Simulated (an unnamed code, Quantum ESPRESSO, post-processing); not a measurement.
# honeycomb AlP, 1 layer: response to a perpendicular field, part 5 of 6

Aim: how honeycomb AlP, 1 layer screens a field along its normal, and what the field does to its bands.

Quantum ESPRESSO 7.5; plane-wave DFT, PBE, SG15 norm-conserving pseudopotentials; geometry and cross-check by the unnamed code with PAW datasets.

So far. Step 13 (Bands along a path: field 0.4 V/Å): Upper empty bands that drop with the field can be states of the vacuum, held by the sawtooth; they depend on the cell's width. Step 13 (Bands along a path: field 0.4 V/Å): Along this path the valence top lies at K and the conduction bottom at Γ.

### Step 14. Density by pp.x

plot_num = 0 writes the valence density.

File f0.rho.in:

```
&inputpp
  prefix = 'f0'
  outdir = './out'
  filplot = 'f0.rho.dat'
  plot_num = 0
/
```

Command:

```sh
OMP_NUM_THREADS=1 mpirun -n 4 pp.x -in f0.rho.in > f0.rho.out
```

Numbers of over 12 decimals in the logs are rounded to 6 here.

Log:

```text
[banner, memory and clock lines left out]
Program POST-PROC v.7.5 starts

          URL

     ./out/f0.save/

     IMPORTANT: XC functional enforced from input :
     Exchange-correlation= PBE
                           (   1   4   3   4   0   0   0)
     Any further DFT definition will be discarded
     Please, verify this is what you really want

     Adding external electric field

     Computed dipole along edir(3) :
        Dipole                0.0058 Ry au,          0.0148 Debye
        Dipole field          0.0000 Ry au,

        Potential amp.       -0.0029 Ry
        Total length         31.3846 bohr

     Calling punch_plot, plot_num =   0
     Writing data to file  f0.rho.dat
     Message from routine chdens:
     namelist plot not found or invalid, exiting
```

This step gave:

| Quantity | Value |
| --- | --- |
| electrons by integration | 16.00 e |

Mean over planes. Table of valence density, planar mean by z:

z (Å), valence density, planar mean (e/Å³) and a bar:
```
      4.5       0.00 
      5.0       0.00 
      5.5       0.00 
      6.0       0.00 
      6.5       0.01 
      7.0       0.03 #
      7.5       0.09 ###
      8.0       0.26 ########
      8.5       1.04 ##############################
      9.0       0.70 ####################
      9.5       0.17 #####
     10.0       0.06 ##
     10.5       0.02 
     11.0       0.00 
     11.5       0.00 
     12.0       0.00 
     12.5       0.00
```

Valence density in the ca plane at fractional y = 0.333, with atoms of P within 0.2 Å of it. It is the smooth field of the valence electrons, not physical close to the nuclei.

Values in e/Å³, 6 rows by 16 columns, each cell a mean:
```
0.00 0.00 0.00 0.00 0.00 0.00 0.04 0.39 0.47 0.08 0.00 0.00 0.00 0.00 0.00 0.00
0.00 0.00 0.00 0.00 0.00 0.00 0.07 0.47 0.46 0.13 0.01 0.00 0.00 0.00 0.00 0.00
0.00 0.00 0.00 0.00 0.00 0.00 0.07 0.50 0.53 0.12 0.01 0.00 0.00 0.00 0.00 0.00
0.00 0.00 0.00 0.00 0.00 0.00 0.03 0.28 0.35 0.06 0.00 0.00 0.00 0.00 0.00 0.00
0.00 0.00 0.00 0.00 0.00 0.00 0.02 0.11 0.14 0.03 0.00 0.00 0.00 0.00 0.00 0.00
0.00 0.00 0.00 0.00 0.00 0.00 0.02 0.14 0.17 0.04 0.00 0.00 0.00 0.00 0.00 0.00
```
Columns run along c (17.3 Å), rows up along a (3.9 Å). Atoms in or near the plane, at fractional coordinates: P at (0.50, 0.67).

The density integrates to 16.000 electrons, as the 16 of the input ask.

### Step 15. Density by pp.x

File f2.rho.in:

```
&inputpp
  prefix = 'f2'
  outdir = './out'
  filplot = 'f2.rho.dat'
  plot_num = 0
/
```

Command:

```sh
OMP_NUM_THREADS=1 mpirun -n 4 pp.x -in f2.rho.in > f2.rho.out
```

### Step 16. Charge moved by a field of 0.2 V/Å

Read from the output:

- largest charge moved across a plane: 0.001071 e/Å²
- dipole step: -0.6105 eV

The planar mean by z:

```
z (Å)  planar mean (e/Å³)
    2              2.4e-8
    3              2.5e-7
    4              2.6e-6
    5              2.2e-5
    6              1.5e-4
    7              6.1e-4
    8              2.4e-4
    9              6.0e-5
   10             -7.4e-4
   11             -2.3e-4
   12             -3.5e-5
   13             -3.9e-6
   14             -3.5e-7
   15             -2.7e-8
```

Table of running integral, electrons below z by z:

```
z (Å)  running integral, electrons below z (e/Å²)
  2.5                                      3.7e-8
  3.0                                      1.2e-7
  3.5                                      3.9e-7
  4.0                                      1.3e-6
  4.5                                      3.9e-6
  5.0                                      1.2e-5
  5.5                                      3.2e-5
  6.0                                      8.6e-5
  6.5                                      2.1e-4
  7.0                                      4.6e-4
  7.5                                      8.2e-4
  8.0                                     0.00106
  8.5                                     0.00105
  9.0                                     0.00107
  9.5                                      9.3e-4
 10.0                                      5.7e-4
 10.5                                      2.7e-4
 11.0                                      1.1e-4
 11.5                                      4.2e-5
 12.0                                      1.4e-5
 12.5                                      4.6e-6
 13.0                                      1.4e-6
 13.5                                      4.2e-7
 14.0                                      1.2e-7
 14.5                                      3.3e-8
```

### Step 17. Polarisability from the dipole between 0 and 0.1 V/A

This step gave:

```
change of slope in the vacuum : 0.09999 eV/Å
polarisability a cell         : 3.259 Å³
sheet polarisability 4πα/A    : 3.046 Å
```

The change of the potential energy, second field less first by z:

```
z (Å)  change of the potential energy, second field less first (eV)
  0.0                                                        -0.356
  0.5                                                        -0.662
  1.0                                                        -0.612
  1.5                                                        -0.562
  2.0                                                        -0.512
  2.5                                                        -0.462
  3.0                                                        -0.412
  3.5                                                        -0.362
  4.0                                                        -0.312
  4.5                                                        -0.262
  5.0                                                        -0.213
  5.5                                                        -0.163
  6.0                                                        -0.115
  6.5                                                       -0.0711
  7.0                                                       -0.0343
  7.5                                                       -0.0110
  8.0                                                      -0.00295
  8.5                                                       -8.3e-4
  9.0                                                       0.00171
  9.5                                                       0.00464
 10.0                                                        0.0186
 10.5                                                        0.0483
 11.0                                                        0.0890
 11.5                                                         0.135
 12.0                                                         0.184
 12.5                                                         0.234
 13.0                                                         0.283
 13.5                                                         0.333
 14.0                                                         0.383
 14.5                                                         0.433
 15.0                                                         0.483
 15.5                                                         0.533
 16.0                                                         0.583
 16.5                                                         0.633
 17.0                                                         0.232
```

### Step 18. Dipole against field

Table of dipole along the normal, dipole moment by applied field:

```
applied field (V/Å)  dipole along the normal, dipole moment (e·Å)
              0.000                                       0.00308
              0.100                                        0.0257
              0.200                                        0.0484
              0.400                                        0.0938
```

### Step 19. The same in the unnamed code: field 0.1 V/Å

A second code with its own PAW datasets, on the same atoms.

Level of this step: plane-wave DFT, PBE, unnamed-code PAW (unnamed code).

File input.yaml:

```yaml
crystal:
  lattice:
    - [3.9404089219, 0.0, 0.0]
    - [-1.970204461, 3.4124942277, 0.0]
    - [0.0, 0.0, 17.3]
  atoms:
    - { symbol: P, position: [0.6666666667, 0.3333333333, 0.4995443562] }
    - { symbol: Al, position: [0.3333333333, 0.6666666667, 0.5004556438] }
kpoints:
  mp_grid: { grid: [12, 12, 1] }
hamiltonian:
  xc: pbe
scf:
  occupations: { method: fermi_dirac, width: 0.054 }
  convergence: { dr2_threshold: 1.0e-09 }
efield:
  axis: 3
  dipole_correction: true
  ramp_position: 0.97
  ramp_width: 0.04
  amplitude: 0.1
output:
  write_potential: true
  write_density: true
  volumetric_format: npy
```

Command:

```sh
dft run input.yaml --threads 4 --pin off --max-ram 8192MiB --backend cpu --events-out ev --progress --plain --runs-dir out
```

Log:

```text
[...]
Crystal: 2 atoms, lattice volume = 232.627 Å³
Basis set: ecut = 420 eV, 4593 PW (Γ)
Bands: 8, of which v1, the nominal top of the filled ones, is band 4 counted from 1 (3 counted from 0)
Symmetry: 6 space group operations
[...]
k-points: 19 of 144 (time reversal used)
[...]
SCF iter   1: F=—  HF=-1294.059144 eV  |F-HF|=—  |Δ(HF+E_count)|=         —  Δρ=2.27e-2  dr2=2.21e0  ethr=3.10e-3  p=0.023 e·Å  D=1.76e-2 V/Å  ΔV_dip=-0.30 eV  dr2_dipole=5.19e-5  V_vac-E_F(+/−)=6.56/5.30 eV  ⟨swp⟩=7.8  Hψ=1645  notcnv=0
[...]
SCF iter   9: F=-1293.396894 eV  HF=-1293.396894 eV  |F-HF|=5.68e-12  |Δ(HF+E_count)|=  8.24e-10  Δρ=3.60e-7  dr2=3.13e-10  ethr=1.25e-11  p=0.026 e·Å  D=2.01e-2 V/Å  ΔV_dip=-0.35 eV  dr2_dipole=5.48e-12  V_vac-E_F(+/−)=4.78/3.55 eV  ⟨swp⟩=5.1  Hψ=813  notcnv=0
SCF 1 converged in 9 iterations: F = -1293.396894 eV  dr2 = 3.13e-10
[...]
WARN: The output density's exchange-correlation potential varies sharply where the density is thin. Do not read a vacuum level from v_tot or v_xc, or from such a field of the output density. On a cell that repeats whose density bears no net charge and no dipole along the vacuum's axis use v_es (v_loc + v_h of the components); under efield.dipole_correction with no amplitude use v_es + v_field, which holds any externa [...]
SCF converged after 9 iterations
Free energy (F): -1293.396894 eV
[...]
Internal energy: -1293.396894 eV  (E = F + TS)
E sigma→0 (E₀):  -1293.396894 eV
Fermi energy:    -2.342297 eV
Dipole field:    D = 0.020068 V/Å  (p = 0.025799 e·Å, saw-weighted, corrected)
Work function:   not extracted (applied field tilts the vacuum); planar V_es + V_field profile in the machine report
[...]
--- Band table (eV; the first three rows and the last of 19) ---
[...]
```

Elapsed: 1.4 s, on 4 threads; peak memory 0.34 GiB; 5.3 s of CPU time.

This step gave:

- free energy: -1293.3969 eV
- Fermi energy: -2.342 eV
- gap by band count: 2.312 eV
- dipole along the normal: 0.02580 e·Å

At 0.1 V/Å the unnamed code's dipole is 0.0258 e Å against 0.0257 from pw.x.

### Step 20. The same in the unnamed code: field -0.1 V/Å

input.yaml, as its differences from the input of step 19:

```diff
@@ -20,3 +20,3 @@
   ramp_width: 0.04
-  amplitude: 0.1
+  amplitude: -0.1
 output:
```

Log:

```text
[...]
Crystal: 2 atoms, lattice volume = 232.627 Å³
Basis set: ecut = 420 eV, 4593 PW (Γ)
Bands: 8, of which v1, the nominal top of the filled ones, is band 4 counted from 1 (3 counted from 0)
Symmetry: 6 space group operations
[...]
k-points: 19 of 144 (time reversal used)
[...]
Free energy (F): -1293.396272 eV
[...]
Internal energy: -1293.396272 eV  (E = F + TS)
E sigma→0 (E₀):  -1293.396272 eV
Fermi energy:    -2.371432 eV
Dipole field:    D = -0.015232 V/Å  (p = -0.019582 e·Å, saw-weighted, corrected)
Work function:   not extracted (applied field tilts the vacuum); planar V_es + V_field profile in the machine report
[...]
--- Band table (eV; the first three rows and the last of 19) ---
[...]
[key lines of the parts left out:]
SCF converged after 9 iterations
```

Run time: 1.5 s. Hardware: 4 threads; peak memory 0.35 GiB.

Read from the output:

```
free energy             : -1293.3963 eV
Fermi energy            : -2.371 eV
dipole along the normal : -0.01958 e·Å
```

### Step 21. Dipole against field, the unnamed code

Dipole along the normal, dipole moment against applied field:

```
applied field (V/Å)  dipole along the normal, dipole moment (e·Å)
            -0.1000                                       -0.0196
             0.0000                                       0.00311
             0.1000                                        0.0258
```

[end of part 5 of 6]

[Logs are printed without paths, hosts, clocks, repeated set-up lines and the standing remarks that a program may print on its own settings, such as how far it seeks lower states.]

[Hosts, paths, dates, database ids (printed as entryN), source tags and the programs' standing remarks are cut or masked in the printed files.]

[Maps of the electrostatic potential energy from the unnamed code leave out the sawtooth potential of an applied field or a dipole correction, so their vacuum need not be flat; planar profiles and work functions include it.]
